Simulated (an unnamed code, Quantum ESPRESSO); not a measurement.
# Complex bands of SrZrO3, cubic perovskite type, lattice constant set to 3.994 Å, part 4 of 4

How good a tunnel barrier is SrZrO3, cubic perovskite type, lattice constant set to 3.994 Å?

Quantum ESPRESSO 7.5; plane-wave DFT, LDA, GBRV ultrasoft pseudopotentials; cross-check by the unnamed code with PAW datasets.

So far. Step 2 (Ground state): The run needed 10 iterations to bring the estimated error under 1e-09 Ry.

The structure was built from a prototype and need not be the compound's stable phase.

## 5. The same in the unnamed code (continued)

Level of this step: plane-wave DFT, LDA, unnamed-code PAW (unnamed code).

K across = (0, 0) in the cell's reciprocal vectors. Table of Re kz of states that move upwards by energy, zero at the highest filled level of the SCF mesh:

| energy (eV) | channel 1 (Å⁻¹) | channel 2 (Å⁻¹) | channel 3 (Å⁻¹) | channel 4 (Å⁻¹) | channel 5 = channel 6 (Å⁻¹) | channel 7 (Å⁻¹) |
| --- | --- | --- | --- | --- | --- | --- |
| -2.04 | -0.482 | -0.409 | -0.409 | -0.238 | - | - |
| -1.70 | -0.442 | -0.388 | -0.388 | -0.385 | - | - |
| -1.36 | -0.317 | -0.218 | -0.189 | -0.189 | - | - |
| -1.02 | -0.258 | - | - | - | - | - |
| -0.68 | -0.199 | - | - | - | - | - |
| -0.34 | -0.128 | - | - | - | - | - |
| 0.00 | - | - | - | - | - | - |
| 0.34 | - | - | - | - | - | - |
| 0.68 | - | - | - | - | - | - |
| 1.02 | - | - | - | - | - | - |
| 1.36 | - | - | - | - | - | - |
| 1.87 | - | - | - | - | - | - |
| 2.21 | - | - | - | - | - | - |
| 2.55 | - | - | - | - | - | - |
| 2.89 | - | - | - | - | - | - |
| 3.23 | - | - | - | - | - | - |
| 3.57 | 0.0977 | 0.0977 | 0.255 | - | - | - |
| 3.91 | 0.202 | 0.202 | 0.581 | - | - | - |
| 4.25 | 0.275 | 0.275 | - | - | - | - |
| 4.59 | 0.338 | 0.338 | - | - | - | - |
| 4.93 | 0.398 | 0.398 | - | - | - | - |

K across = (1/2, 0) in the cell's reciprocal vectors; values within 0.0025 1/Å of each other count once, columns are sorted by size at each energy, a dash where no further value was kept. The Im kz of the slowest decaying states by energy, zero at the highest filled level of the SCF mesh:

| energy (eV) | decay 1 (Å⁻¹) | decay 2 (Å⁻¹) | decay 3 (Å⁻¹) |
| --- | --- | --- | --- |
| -2.04 | 0.0446 | 0.248 | 0.344 |
| -1.70 | 0.195 | 0.275 | 0.459 |
| -1.36 | 0.265 | 0.381 | 0.438 |
| -1.02 | 0.414 | 0.477 | 0.574 |
| -0.68 | 0.504 | 0.608 | 0.724 |
| -0.34 | 0.569 | 0.633 | 0.795 |
| 0.00 | 0.100 | 0.170 | 0.255 |
| 0.34 | 0.168 | 0.339 | 0.433 |
| 0.68 | 0.210 | 0.367 | 0.572 |
| 1.02 | 0.241 | 0.377 | 0.590 |
| 1.36 | 0.266 | 0.377 | 0.599 |
| 1.53 | 0.276 | 0.374 | 0.602 |
| 1.87 | 0.294 | 0.364 | 0.603 |
| 2.21 | 0.308 | 0.347 | 0.601 |
| 2.55 | 0.320 | 0.324 | 0.595 |
| 2.89 | 0.294 | 0.330 | 0.585 |
| 3.23 | 0.253 | 0.337 | 0.572 |
| 3.57 | 0.197 | 0.343 | 0.556 |
| 3.91 | 0.100 | 0.347 | 0.536 |
| 4.25 | 0.349 | 0.512 | 0.606 |
| 4.59 | 0.349 | 0.483 | 0.586 |
| 4.93 | 0.348 | 0.447 | 0.564 |

K across = (1/2, 1/2) in the cell's reciprocal vectors; values within 0.0025 1/Å of each other count once, columns are sorted by size at each energy, a dash where no further value was kept. The Im kz of the slowest decaying states by energy, zero at the highest filled level of the SCF mesh:

| energy (eV) | decay 1 (Å⁻¹) | decay 2 (Å⁻¹) | decay 3 (Å⁻¹) |
| --- | --- | --- | --- |
| -2.04 | 0.173 | 0.553 | 0.982 |
| -1.87 | 0.153 | 0.569 | 0.993 |
| -1.53 | 0.597 | 1.01 | 1.16 |
| -1.36 | 0.610 | 1.01 | 1.12 |
| -1.02 | 0.631 | 1.02 | 1.02 |
| -0.85 | 0.641 | 0.965 | 1.02 |
| -0.68 | 0.650 | 0.894 | 1.02 |
| -0.34 | 0.0387 | 0.665 | 0.679 |
| -0.17 | 0.106 | 0.447 | 0.672 |
| 0.00 | 0.0215 | 0.0799 | 0.143 |
| 0.17 | 0.171 | 0.185 | 0.563 |
| 0.34 | 0.194 | 0.257 | 0.688 |
| 0.68 | 0.230 | 0.351 | 0.697 |
| 0.85 | 0.245 | 0.385 | 0.700 |
| 1.02 | 0.258 | 0.415 | 0.703 |
| 1.36 | 0.281 | 0.462 | 0.708 |
| 1.53 | 0.291 | 0.480 | 0.709 |
| 1.87 | 0.308 | 0.511 | 0.711 |
| 2.04 | 0.315 | 0.522 | 0.712 |
| 2.21 | 0.322 | 0.532 | 0.711 |
| 2.55 | 0.333 | 0.546 | 0.710 |
| 2.72 | 0.338 | 0.550 | 0.708 |
| 3.06 | 0.347 | 0.553 | 0.704 |
| 3.23 | 0.350 | 0.553 | 0.701 |
| 3.57 | 0.356 | 0.547 | 0.694 |
| 3.74 | 0.359 | 0.542 | 0.690 |
| 3.91 | 0.361 | 0.535 | 0.685 |
| 4.25 | 0.363 | 0.518 | 0.674 |
| 4.42 | 0.364 | 0.507 | 0.668 |
| 4.76 | 0.364 | 0.480 | 0.654 |
| 4.93 | 0.364 | 0.464 | 0.637 |

K across = (1/4, 0) in the cell's reciprocal vectors; values within 0.0025 1/Å of each other count once, columns are sorted by size at each energy, a dash where no further value was kept. Im kz of the slowest decaying states against energy, zero at the highest filled level of the SCF mesh:

| energy (eV) | decay 1 (Å⁻¹) | decay 2 (Å⁻¹) | decay 3 (Å⁻¹) |
| --- | --- | --- | --- |
| -2.04 | 0.381 | 0.503 | 1.01 |
| -1.87 | 0.0544 | 0.131 | 0.266 |
| -1.53 | 0.0692 | 0.200 | 0.224 |
| -1.36 | 0.272 | 0.488 | 0.602 |
| -1.02 | 0.0317 | 0.369 | 0.444 |
| -0.85 | 0.415 | 0.486 | 0.497 |
| -0.68 | 0.381 | 0.474 | 0.518 |
| -0.34 | 0.375 | 0.454 | 0.566 |
| -0.17 | 0.414 | 0.584 | 0.626 |
| 0.00 | 0.0912 | 0.238 | 0.439 |
| 0.17 | 0.133 | 0.297 | 0.457 |
| 0.34 | 0.163 | 0.325 | 0.470 |
| 0.68 | 0.206 | 0.350 | 0.486 |
| 0.85 | 0.222 | 0.355 | 0.491 |
| 1.02 | 0.237 | 0.358 | 0.495 |
| 1.36 | 0.262 | 0.355 | 0.497 |
| 1.53 | 0.272 | 0.351 | 0.496 |
| 1.87 | 0.290 | 0.337 | 0.491 |
| 2.04 | 0.297 | 0.328 | 0.487 |
| 2.21 | 0.304 | 0.316 | 0.482 |
| 2.55 | 0.288 | 0.316 | 0.468 |
| 2.72 | 0.271 | 0.321 | 0.459 |
| 3.06 | 0.226 | 0.329 | 0.438 |
| 3.23 | 0.197 | 0.333 | 0.426 |
| 3.57 | 0.109 | 0.338 | 0.396 |
| 3.74 | 0.340 | 0.378 | 0.571 |
| 3.91 | 0.341 | 0.357 | 0.548 |
| 4.25 | 0.307 | 0.343 | 0.499 |
| 4.42 | 0.275 | 0.342 | 0.472 |
| 4.76 | 0.177 | 0.316 | 0.340 |
| 4.93 | 0.113 | 0.338 | 0.379 |

## 6. By hand

T falls as exp(−2κd). With κ = 0.270 1/Å, 10 Å of barrier pass exp(−2 × 0.270 × 10) = 0.0045 of that channel, interfaces aside.

## 7. Outcome

```
gap on the SCF mesh                                                  : 3.46 eV
smallest κ at mid-gap among the four k points, at the zone centre    : 0.270 Å⁻¹
peak of the smallest κ in the stop band at the zone centre           : 0.285 Å⁻¹
peak of the smallest κ in the stop band at (1/2, 0)                  : 0.321 Å⁻¹
peak of the smallest κ in the stop band at (1/4, 0)                  : 0.305 Å⁻¹
energy of the peak at the zone centre, over the highest filled level : 2.21 eV
peak at the zone centre by unnamed                                   : 0.285 Å⁻¹
```

With a gap of 3.46 eV on the mesh, the smallest κ at mid-gap among the four k points, at the zone centre is 0.270 Å⁻¹ (LDA, GBRV ultrasoft). For a barrier with the Fermi level at mid-gap the slowest state found, at the zone centre, loses a factor of ten in probability every 4.3 Å or so. Stop bands away from the zone centre are mostly wider than the gap, so their peaks can lie above the conduction bottom. At the zone centre pwcond's peak is 0.285 and the unnamed code's 0.285 1/Å, 0 % apart. A semilocal gap is too small, often by a third to a half and by more in narrow-gap crystals, so real barriers decay faster. Spin-orbit coupling is left out; depending on the atoms that carry the levels of interest, it can split and shift them by tens to hundreds of meV.

Run times and hardware (LDA, SrZrO3, 5 atoms, k-mesh 6×6×6), on shared hosts:

| program | run | cutoff | hardware | wall time |
| --- | --- | --- | --- | --- |
| unnamed code | SCF and transmission | 420 eV | 2 threads of Intel Xeon Platinum 8488C (Sapphire Rapids) | 23 s |

[Logs are printed without paths, hosts, clocks, repeated set-up lines and the standing remarks that a program may print on its own settings, such as how far it seeks lower states.]

[Hosts, paths, dates, database ids (printed as entryN), source tags and the programs' standing remarks are cut or masked in the printed files.]

[Maps of the electrostatic potential energy from the unnamed code leave out the sawtooth potential of an applied field or a dipole correction, so their vacuum need not be flat; planar profiles and work functions include it.]
